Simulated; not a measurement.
# 1T-ZrSe2 bilayer (AB) in a perpendicular field, part 2 of 4

Wanted: the out-of-plane response of the 1T-ZrSe2 bilayer (AB). A positive field points along +c.

Plane-wave DFT, PBE-D3(BJ), built-in PAW (the session's first sound run).

So far. Step 2 (Relaxing the slab): The lattice constant a goes from 3.800 to 3.749 Å.

**3. Single point, field 0, start network**

A sawtooth potential applies the field, turning back in the middle of the vacuum. With the dipole correction the typed value is the field outside the slab. The induced dipole is small, so the SCF threshold is tight.

The cell differs from the one that the last finished run ended in (c 51.027 → 27.439 Å).

The input, input.yaml:

```yaml
crystal:
  lattice:
    - [3.748570015, 0.0, 0.0]
    - [-1.8742850075, 3.2463568608, 0.0]
    - [0.0, 0.0, 27.439026628]
  atoms:
    - { symbol: Se, position: [0.6666666667, 0.3333333333, 0.3279999733] }
    - { symbol: Zr, position: [0.0, 0.0, 0.386192841] }
    - { symbol: Se, position: [0.3333333333, 0.6666666667, 0.4442411247] }
    - { symbol: Se, position: [0.0, 0.0, 0.5557588753] }
    - { symbol: Zr, position: [0.3333333333, 0.6666666667, 0.613807159] }
    - { symbol: Se, position: [0.6666666667, 0.3333333333, 0.6720000267] }
kpoints:
  mp_grid: { grid: [12, 12, 1] }
  band_path:
    path: [[0, 0, 0], [0.5, 0, 0], [0.33333333, 0.33333333, 0], [0, 0, 0]]
    npoints: 16
hamiltonian:
  xc: pbe
  dispersion: d3bj
scf:
  occupations: { method: fermi_dirac, width: 0.02585 }
  convergence: { dr2_threshold: 1.0e-10 }
efield:
  axis: 3
  dipole_correction: true
  ramp_position: 0.97
  ramp_width: 0.06
  amplitude: 0
output:
  dos: { projected: true, e_range: [-6, 5] }
  bader: true
  write_potential: true
  write_density: true
  volumetric_format: npy
  elf: true
```

On the command line:

```console
dft run input.yaml --threads 4 --pin off --max-ram 12288MiB --backend cpu --events-out ev --progress --plain --runs-dir out
```

Numbers of over 12 decimals in the logs are rounded to 6 here.

The program printed:

```text
[...]
Crystal: 6 atoms, lattice volume = 333.911 Å³
Basis set: ecut = 420 eV, 6595 PW (Γ)
Bands: 53, of which v1, the nominal top of the filled ones, is band 44 counted from 1 (43 counted from 0)
Symmetry: 6 space group operations
k-points: 19 of 144 (time reversal used)
[...]
SCF iter   1: F=—  HF=-30254.030919 eV  |F-HF|=—  |Δ(HF+E_count)|=         —  Δρ=9.82e-4  dr2=2.06e-2  ethr=1.77e-3  p=0.000 e·Å  D=6.95e-14 V/Å  ΔV_dip=-0.00 eV  dr2_dipole=1.16e-7  V_vac-E_F(+/−)=5.29/5.29 eV  ⟨swp⟩=7.3  Hψ=3684  notcnv=0
efield: sawtooth ramp at fractional position 0.9700 (set: `efield.ramp_position`, or a place that a band, a saddle search or an elastic batch's reference lends), width 0.0600; the density the first Hamiltonian is built on has a dipole p = 0.000 e·Å; the dipole correction subtracts the counter field D = 6.95e-14 V/Å, which shifts the + side's vacuum level by -0.00 eV against the − side's; the planar-averaged density in the ramp window peaks in size at 5.8e-6 e/Å³
[...]
SCF iter   2: F=—  HF=-30254.029055 eV  |F-HF|=—  |Δ(HF+E_count)|=   1.86e-3  Δρ=7.56e-4  dr2=9.79e-3  ethr=2.34e-5  p=0.000 e·Å  D=5.46e-5 V/Å  ΔV_dip=-0.00 eV  dr2_dipole=3.86e-7  V_vac-E_F(+/−)=5.40/5.40 eV  ⟨swp⟩=2.1  Hψ=1710  notcnv=0  defer=59
[...]
SCF iter  11: F=-30254.029065 eV  HF=-30254.029065 eV  |F-HF|=5.09e-11  |Δ(HF+E_count)|=  4.26e-10  Δρ=8.72e-8  dr2=7.82e-11  ethr=1.00e-12  p=0.000 e·Å  D=7.22e-8 V/Å  ΔV_dip=-0.00 eV  dr2_dipole=1.24e-12  V_vac-E_F(+/−)=5.39/5.39 eV  ⟨swp⟩=10.4  Hψ=3270  notcnv=0
SCF 1 converged in 11 iterations: F = -30254.029065 eV  dr2 = 7.82e-11
[...]
NSCF: frozen V_eff on 49 k-points
efield: sawtooth ramp at fractional position 0.9700 (kept from the solve that this one continues, or follows in the run), width 0.0600; the density the first Hamiltonian is built on has a dipole p = 0.000 e·Å; the dipole correction subtracts the counter field D = 7.22e-8 V/Å, which shifts the + side's vacuum level by -0.00 eV against the − side's; the planar-averaged density in the ramp window peaks in size at 7.0e-6 e/Å³
WARN: The output density's exchange-correlation potential varies sharply where the density is thin. Do not read a vacuum level from v_tot or v_xc, or from such a field of the output density. On a cell that repeats whose density bears no net charge and no dipole along the vacuum's axis use v_es (v_loc + v_h of the components); under efield.dipole_correction with no amplitude use v_es + v_field, which holds any externa [...]
SCF converged after 11 iterations
Free energy (F): -30254.029065 eV
[...]
Internal energy: -30254.028885 eV  (E = F + TS)
E sigma→0 (E₀):  -30254.028975 eV
Entropy (-TS):   -0.000180 eV (-0.030 meV/atom)
Fermi energy:    1.196358 eV
Dipole field:    D = -0.000001 V/Å  (p = -0.000002 e·Å, saw-weighted, corrected)
Work function:   Φ+ = 5.3914 eV   Φ− = 5.3914 eV
Levels:          The Fermi level and band energies are counted from a zero that moves with the ramp; work functions are not
[...]
--- Band table (eV; the first three rows and the last of 19) ---
  k-point 0: bands = [... 40 lower, 1.0020, 1.0020, 1.0995, 1.0995, 2.1630, 2.1630, 2.1749, 2.1749, ... 5 higher]
  k-point 1: bands = [... 40 lower, 0.5022, 0.5561, 0.7372, 0.8362, 2.2110, 2.2592, 2.4365, 2.4758, ... 5 higher]
  k-point 2: bands = [... 40 lower, 0.0578, 0.3190, 0.4239, 0.5592, 2.0426, 2.1511, 2.8970, 2.9547, ... 5 higher]
  k-point 18: bands = [... 40 lower, -1.1527, -1.1363, -0.7504, -0.7504, 2.9757, 2.9757, 3.3474, 3.4767, ... 5 higher]
--- Bader charges: 6 sites ---
  site symbol  charge [e]  shift [e]
     0     Se     -0.9503     0.0004
     1     Zr      1.8999     0.0009
     2     Se     -0.9495     0.0004
     3     Se     -0.9496     0.0004
     4     Zr      1.8999     0.0009
     5     Se     -0.9503     0.0004
  estimated error of the sums over rays = 6.9e-4 e
```

Wall time 35 s (4 threads of Arm Neoverse V1, shared host); peak memory 1.1 GiB; 2.3 min of CPU time.

This step gave:

```
energy at zero smearing            : -30254.0290 eV
dipole along the normal            : -2.01e-6 e·Å
gap along the path                 : 0.2090 eV
smallest direct gap along the path : 1.063 eV
ionisation energy, upper face      : 5.488 eV
electron affinity, upper face      : 5.279 eV
gap, the smaller of path and mesh  : 0.2090 eV
```

Running mean over a fixed 2.7 Å (it still follows the layers) of the planar mean; the ramp of the sawtooth is left out. The electron's electrostatic potential energy less the Fermi level by z:

z (Å), electron's electrostatic potential energy less the Fermi level (eV) and a bar from the least value:
```
      3.5       5.39 ##############################
      4.0       5.39 ##############################
      4.5       5.39 ##############################
      5.0       5.39 ##############################
      5.5       5.38 ##############################
      6.0       5.36 ##############################
      6.5       5.22 ##############################
      7.0       4.63 ############################
      7.5       3.35 #########################
      8.0       1.80 ######################
      8.5      -0.06 #################
      9.0      -2.59 ###########
      9.5      -5.60 ####
     10.0      -7.14 #
     10.5      -7.54 
     11.0      -7.38 
     11.5      -6.45 ###
     12.0      -3.86 #########
     12.5      -1.02 ###############
     13.0       0.74 ###################
     13.5       1.40 #####################
     14.0       1.37 #####################
     14.5       0.56 ###################
     15.0      -1.30 ##############
     15.5      -4.24 ########
     16.0      -6.66 ##
     16.5      -7.42 
     17.0      -7.53 
     17.5      -7.03 #
     18.0      -5.30 #####
     18.5      -2.23 ############
     19.0       0.19 ##################
     19.5       2.00 ######################
     20.0       3.53 ##########################
     20.5       4.75 #############################
     21.0       5.26 ##############################
     21.5       5.36 ##############################
     22.0       5.38 ##############################
     22.5       5.39 ##############################
     23.0       5.39 ##############################
     23.5       5.39 ##############################
     24.0       5.39 ##############################
```

The density of states has structure finer than the step of the table below, so its rows give means over 0.25 eV, whole bins alone (the curve runs from -6 to 2.11 eV). Peaks (eV: height): -3.740: 17.7, -3.440: 10.5, -2.990: 12.3, -2.690: 28.2, -2.610: 15.2, -2.420: 14.2, -1.620: 8.91.

Table of density of states by energy, zero at the Fermi level of the run, which the smearing sets inside the gap; means over each step:

```tsv
energy (eV)	density of states (states/eV a cell)
-5.00	0
-4.75	0.954
-4.50	3.01
-4.25	4.34
-4.00	4.86
-3.75	8.25
-3.50	7.12
-3.25	3.50
-3.00	6.32
-2.75	10.0
-2.50	11.7
-2.25	5.00
-2.00	4.63
-1.75	5.70
-1.50	7.02
-1.25	5.90
-1.00	3.63
-0.75	2.54
-0.50	1.00
-0.25	0.332
0.00	0.0127
0.25	0.813
0.50	2.22
0.75	3.04
1.00	5.34
1.25	3.50
1.50	3.35
1.75	4.04
```

Projected DOS per atom over height of the atomic layer and energy from the Fermi level. Layers: Se Zr Se Se Zr Se from below.

Ten even steps from '0' (0.00 states/eV) to '9' (2.12 states/eV), each cell a mean:
```
161161
050050
080080
060060
030030
000000
000000
201102
414414
616616
515515
424424
988889
555555
423324
847748
334433
223322
011110
000000
000000
000000
```
Columns: height of the atomic layer (Å) from 9 to 18.4 (not evenly spaced); rows upwards: energy from the Fermi level (eV) from -5.96 to 2.05.

Electronic bands along the path, in eV, zero at the Fermi level of the run, which the smearing sets inside the gap:

```tsv
point	band 41	band 42	band 43	band 44	band 45	band 46	band 47	band 48
Γ	-0.19	-0.19	-0.10	-0.10	0.97	0.97	0.98	0.98
halfway	-1.17	-1.08	-1.06	-0.94	0.56	0.75	2.06	2.13
M	-1.80	-1.62	-1.29	-1.12	0.11	0.36	2.54	2.54
halfway	-2.23	-2.18	-1.97	-1.58	0.95	1.16	2.44	2.51
K	-2.35	-2.33	-1.95	-1.95	1.78	1.78	2.15	2.28
halfway	-2.00	-1.83	-1.06	-0.97	1.21	1.24	1.50	1.77
Γ	-0.19	-0.19	-0.10	-0.10	0.97	0.97	0.98	0.98
```

Electrostatic potential energy in the ca plane at fractional y = 0.000, with atoms of Zr and Se within 0.2 Å of it. With pseudopotentials it is smooth inside the atoms' cores, unlike the true potential.

Values in eV, 6 rows by 16 columns, each cell a mean:
```
  7   7   7   7   7   6   6   0 -30 -28   1   6  -2 -12  -9   3
  7   7   7   7   7   6   5   2  -9  -8   2   5   4  -6  -2  -1
  7   7   7   7   7   6   4  -1   2   2  -1   4   6   4  -2  -6
  7   7   7   7   7   6   4   0   0   0   0   4   6   3  -2  -5
  7   7   7   7   7   6   5   1 -17 -15   2   5   3 -12  -4   1
  7   7   7   7   7   6   6  -1 -32 -31   0   6  -4  -9 -10   4
```
Columns run along c (16.0 Å, from fractional 0.07 to 0.65 of the cell; values clipped at the 3rd and 97th percentile), rows up along a (3.7 Å). Atoms in or near the plane, at fractional coordinates: Zr at (0.39, 0.00), Se at (0.56, 0.00).

Valence density in the ca plane at fractional y = 0.000, with atoms of Zr and Se within 0.2 Å of it. It is the smooth field of the valence electrons, not physical close to the nuclei.

Values in e/Å³, 6 rows by 16 columns, each cell a mean:
```
 0  0  0  0  0  0  0  0  2  2  0  0  0  9  1  0
 0  0  0  0  0  0  0  0  0  0  0  0  0  0  0  0
 0  0  0  0  0  0  0  0  0  0  0  0  0  0  0  0
 0  0  0  0  0  0  0  0  0  0  0  0  0  0  0  0
 0  0  0  0  0  0  0  0  1  1  0  0  0  1  0  0
 0  0  0  0  0  0  0  0  3  3  0  0  0 16  2  0
```
Columns run along c (16.0 Å, from fractional 0.07 to 0.65 of the cell), rows up along a (3.7 Å). Atoms in or near the plane, at fractional coordinates: Zr at (0.39, 0.00), Se at (0.56, 0.00).

ELF in the ca plane at fractional y = 0.000, with atoms of Zr and Se within 0.2 Å of it. It is the smooth field of the valence electrons, not physical close to the nuclei.

Values, 6 rows by 16 columns, each cell a mean:
```
0.00 0.00 0.00 0.00 0.00 0.01 0.08 0.14 0.63 0.60 0.13 0.06 0.67 0.58 0.68 0.24
0.00 0.00 0.00 0.00 0.00 0.07 0.39 0.53 0.29 0.29 0.55 0.24 0.37 0.75 0.51 0.14
0.00 0.00 0.00 0.00 0.01 0.19 0.64 0.73 0.39 0.43 0.73 0.49 0.06 0.26 0.14 0.19
0.00 0.00 0.00 0.00 0.01 0.16 0.60 0.71 0.32 0.36 0.71 0.43 0.13 0.43 0.22 0.17
0.00 0.00 0.00 0.00 0.00 0.04 0.26 0.39 0.41 0.39 0.40 0.16 0.49 0.77 0.62 0.16
0.00 0.00 0.00 0.00 0.00 0.01 0.05 0.10 0.58 0.58 0.08 0.05 0.71 0.43 0.66 0.26
```
Columns run along c (16.0 Å, from fractional 0.07 to 0.65 of the cell), rows up along a (3.7 Å). Atoms in or near the plane, at fractional coordinates: Zr at (0.39, 0.00), Se at (0.56, 0.00).

The gap is 0.21 eV, with the valence edge 5.49 eV and the conduction edge 5.28 eV under the upper vacuum level.

**4. Atoms held, field 0.1 V/Å**

Edit input.yaml of step 3 so:

```diff
@@ -26,8 +26,6 @@
   dipole_correction: true
-  ramp_position: 0.97
-  ramp_width: 0.06
-  amplitude: 0
+  ramp_position: 0.9599
+  ramp_width: 0.0802
+  amplitude: 0.1
 output:
-  dos: { projected: true, e_range: [-6, 5] }
-  bader: true
   write_potential: true
@@ -35,2 +33 @@
   volumetric_format: npy
-  elf: true
```

The program printed:

```text
[...]
Crystal: 6 atoms, lattice volume = 333.911 Å³
Basis set: ecut = 420 eV, 6595 PW (Γ)
Bands: 53, of which v1, the nominal top of the filled ones, is band 44 counted from 1 (43 counted from 0)
Symmetry: 6 space group operations
k-points: 19 of 144 (time reversal used)
[...]
k-point 0: bands = [... 40 lower, 0.9859, 0.9859, 1.1147, 1.1147, 2.1267, 2.1267, 2.2107, 2.2107, ... 5 higher]
  k-point 1: bands = [... 40 lower, 0.5023, 0.5646, 0.7213, 0.8512, 2.1867, 2.2829, 2.4098, 2.5019, ... 5 higher]
  k-point 2: bands = [... 40 lower, 0.0545, 0.3039, 0.4383, 0.5621, 2.0281, 2.1650, 2.8748, 2.9763, ... 5 higher]
  k-point 18: bands = [... 40 lower, -1.1984, -1.0913, -0.7601, -0.7375, 2.9346, 3.0159, 3.3392, 3.4358, ... 5 higher]
[key lines of the parts left out:]
SCF converged after 15 iterations
Free energy (F): -30254.032661 eV
Fermi energy:    1.200105 eV
Dipole field:    D = 0.039007 V/Å  (p = 0.071980 e·Å, saw-weighted, corrected)
```

Elapsed: 24 s, on 4 threads; peak memory 0.96 GiB.

The dipole is 0.0720 e·Å, and the gap 0.187 eV.

**5. Single point, field -0.1 V/Å**

Edit input.yaml of step 4 so:

```diff
@@ -28,3 +28,3 @@
   ramp_width: 0.0802
-  amplitude: 0.1
+  amplitude: -0.1
 output:
```

The program printed:

```text
[...]
Crystal: 6 atoms, lattice volume = 333.911 Å³
Basis set: ecut = 420 eV, 6595 PW (Γ)
Bands: 53, of which v1, the nominal top of the filled ones, is band 44 counted from 1 (43 counted from 0)
Symmetry: 6 space group operations
k-points: 19 of 144 (time reversal used)
[...]
k-point 0: bands = [... 40 lower, 0.9859, 0.9859, 1.1147, 1.1147, 2.1267, 2.1267, 2.2107, 2.2107, ... 5 higher]
  k-point 1: bands = [... 40 lower, 0.5023, 0.5646, 0.7213, 0.8512, 2.1867, 2.2829, 2.4098, 2.5019, ... 5 higher]
  k-point 2: bands = [... 40 lower, 0.0545, 0.3039, 0.4383, 0.5621, 2.0281, 2.1650, 2.8748, 2.9763, ... 5 higher]
  k-point 18: bands = [... 40 lower, -1.1984, -1.0913, -0.7601, -0.7375, 2.9346, 3.0159, 3.3392, 3.4358, ... 5 higher]
[key lines of the parts left out:]
SCF converged after 15 iterations
Free energy (F): -30254.032661 eV
Fermi energy:    1.200105 eV
Dipole field:    D = -0.039007 V/Å  (p = -0.071979 e·Å, saw-weighted, corrected)
```

The job ended after 24 s (4 threads; peak memory 0.96 GiB).

The dipole is -0.0720 e·Å, and the gap 0.187 eV.

**6. Single point, field 0.2 V/Å**

Edit input.yaml of step 5 so:

```diff
@@ -28,3 +28,3 @@
   ramp_width: 0.0802
-  amplitude: -0.1
+  amplitude: 0.2
 output:
```

The program printed:

```text
[...]
Crystal: 6 atoms, lattice volume = 333.911 Å³
Basis set: ecut = 420 eV, 6595 PW (Γ)
Bands: 53, of which v1, the nominal top of the filled ones, is band 44 counted from 1 (43 counted from 0)
Symmetry: 6 space group operations
k-points: 19 of 144 (time reversal used)
[...]
k-point 0: bands = [... 40 lower, 0.9553, 0.9553, 1.1426, 1.1426, 2.0889, 2.0889, 2.2469, 2.2469, ... 5 higher]
  k-point 1: bands = [... 40 lower, 0.5042, 0.5831, 0.6911, 0.8789, 2.1514, 2.3166, 2.3736, 2.5364, ... 5 higher]
  k-point 2: bands = [... 40 lower, 0.0457, 0.2744, 0.4653, 0.5695, 1.9998, 2.1917, 2.8405, 3.0089, ... 5 higher]
  k-point 18: bands = [... 40 lower, -1.2476, -1.0443, -0.7663, -0.7235, 2.8971, 3.0509, 3.3197, 3.3987, ... 5 higher]
[key lines of the parts left out:]
SCF converged after 14 iterations
Free energy (F): -30254.043479 eV
Fermi energy:    1.204972 eV
Dipole field:    D = 0.078329 V/Å  (p = 0.144541 e·Å, saw-weighted, corrected)
```

Run time: 25 s. Hardware: 4 threads; peak memory 0.96 GiB; 94 s of CPU time.

The dipole is 0.145 e·Å, and the gap 0.142 eV.

**7. Single point, field -0.2 V/Å**

Edit input.yaml of step 6 so:

```diff
@@ -28,3 +28,3 @@
   ramp_width: 0.0802
-  amplitude: 0.2
+  amplitude: -0.2
 output:
```

The program printed:

```text
[...]
Crystal: 6 atoms, lattice volume = 333.911 Å³
Basis set: ecut = 420 eV, 6595 PW (Γ)
Bands: 53, of which v1, the nominal top of the filled ones, is band 44 counted from 1 (43 counted from 0)
Symmetry: 6 space group operations
k-points: 19 of 144 (time reversal used)
[...]
k-point 0: bands = [... 40 lower, 0.9553, 0.9553, 1.1426, 1.1426, 2.0889, 2.0889, 2.2469, 2.2469, ... 5 higher]
  k-point 1: bands = [... 40 lower, 0.5042, 0.5831, 0.6911, 0.8789, 2.1514, 2.3166, 2.3736, 2.5364, ... 5 higher]
  k-point 2: bands = [... 40 lower, 0.0457, 0.2744, 0.4653, 0.5695, 1.9998, 2.1917, 2.8405, 3.0089, ... 5 higher]
  k-point 18: bands = [... 40 lower, -1.2476, -1.0443, -0.7663, -0.7235, 2.8971, 3.0509, 3.3197, 3.3987, ... 5 higher]
[key lines of the parts left out:]
SCF converged after 14 iterations
Free energy (F): -30254.043479 eV
Fermi energy:    1.204972 eV
Dipole field:    D = -0.078329 V/Å  (p = -0.144541 e·Å, saw-weighted, corrected)
```

It took 24 s on 4 threads; peak memory 0.96 GiB; 94 s of CPU time.

The dipole is -0.145 e·Å, and the gap 0.142 eV.

**8. Single point, field 0.35 V/Å**

Edit input.yaml of step 7 so:

```diff
@@ -26,6 +26,8 @@
   dipole_correction: true
-  ramp_position: 0.9599
-  ramp_width: 0.0802
-  amplitude: -0.2
+  ramp_position: 0.9386
+  ramp_width: 0.1229
+  amplitude: 0.35
 output:
+  dos: { projected: true, e_range: [-6, 5] }
+  bader: true
   write_potential: true
@@ -33 +35,2 @@
   volumetric_format: npy
+  elf: true
```

The program printed:

```text
[...]
Crystal: 6 atoms, lattice volume = 333.911 Å³
Basis set: ecut = 420 eV, 6595 PW (Γ)
Bands: 53, of which v1, the nominal top of the filled ones, is band 44 counted from 1 (43 counted from 0)
Symmetry: 6 space group operations
k-points: 19 of 144 (time reversal used)
[...]
k-point 18: bands = [... 40 lower, -1.3084, -0.9902, -0.7721, -0.7067, 2.8544, 3.0872, 3.2878, 3.3564, ... 5 higher]
--- Bader charges: 6 sites ---
  site symbol  charge [e]  shift [e]
     0     Se     -0.9692     0.0004
     1     Zr      1.8985     0.0009
     2     Se     -0.9419     0.0004
     3     Se     -0.9560     0.0004
     4     Zr      1.8989     0.0009
     5     Se     -0.9302     0.0004
  estimated error of the sums over rays = 8.5e-4 e
[key lines of the parts left out:]
SCF converged after 14 iterations
Free energy (F): -30254.073445 eV
Fermi energy:    1.205798 eV
Dipole field:    D = 0.138419 V/Å  (p = 0.255426 e·Å, saw-weighted, corrected)
```

Elapsed: 36 s, on 4 threads; peak memory 1.1 GiB.

The dipole is 0.255 e·Å, and the gap 0.079 eV.

**9. Response, atoms held**

This step: plane-wave DFT, PBE-D3(BJ), built-in PAW; response to a field along the normal, atoms held.

The dipoles give the slope, and the difference of two potentials shows where the field is screened.

This step gave:

```
equivalent conductor thickness p/(ε₀AE) : 10.70 Å
distance between the outer atoms        : 9.439 Å
```

Table of dipole of the cell by applied field:

```tsv
applied field (V/Å)	dipole of the cell (e·Å)
-0.200	-0.145
-0.100	-0.0720
0.000	-2.0e-6
0.100	0.0720
0.200	0.145
0.350	0.255
```

Local field over the applied field, running mean. From the potentials at -0.1 and 0.1 V/Å; running mean over 2.5 Å. The local field over applied field by z:

```tsv
z (Å)	local field over applied field
5	0.996
6	0.969
7	0.810
8	0.472
9	0.154
10	0.0483
11	0.0410
12	0.0886
13	0.230
14	0.264
15	0.148
16	0.0520
17	0.0384
18	0.0815
19	0.318
20	0.672
21	0.926
22	0.990
23	0.999
```

The induced electron density oscillates, so the rows of the table below give means over windows of 3.14 Å about each position, cut where the curve ends. Its maxima inside the range that stand out by 2 % of the span (Å: e/Å³ per V/Å): 8.0: 0.00370, 11.1: 6.1e-4, 14.4: 0.00228, 17.3: 7.8e-4. Its minima: 10.1: -7.8e-4, 13.0: -0.00228, 16.3: -6.1e-4, 19.4: -0.00370.

Electrons, planar mean, per unit field. The induced electron density by z; means over each step:

```tsv
z (Å)	induced electron density (e/Å³ per V/Å)
5.57	2.3e-4
8.71	0.00143
11.85	-5.8e-4
14.99	5.7e-4
18.13	-9.9e-4
21.27	-6.6e-4
```

The smaller of the gaps on the path and on the k-mesh, counted as 0 under 0.03 eV. Gap against applied field:

```tsv
applied field (V/Å)	gap (eV)
-0.200	0.142
-0.100	0.187
0.000	0.209
0.100	0.187
0.200	0.142
0.350	0.0792
```

By hand: between -0.1 and 0.1 V/Å the dipole changes by 0.1440 e·Å, a slope of 0.7198 e·Å²/V. A perfect conductor of thickness t has p = ε₀AEt, so t = 180.95 × 0.7198 / 12.169 = 10.70 Å (e/ε₀ = 180.95 V·Å, A in Å²).

The induced dipole is that of a conductor 10.70 Å thick.

[end of part 2 of 4]

[Logs are printed without paths, hosts, clocks, repeated set-up lines and the standing remarks that a program may print on its own settings, such as how far it seeks lower states.]

[Hosts, paths, dates, database ids (printed as entryN), source tags and the programs' standing remarks are cut or masked in the printed files.]

[Maps of the electrostatic potential energy from the program leave out the sawtooth potential of an applied field or a dipole correction, so their vacuum need not be flat; planar profiles and work functions include it.]
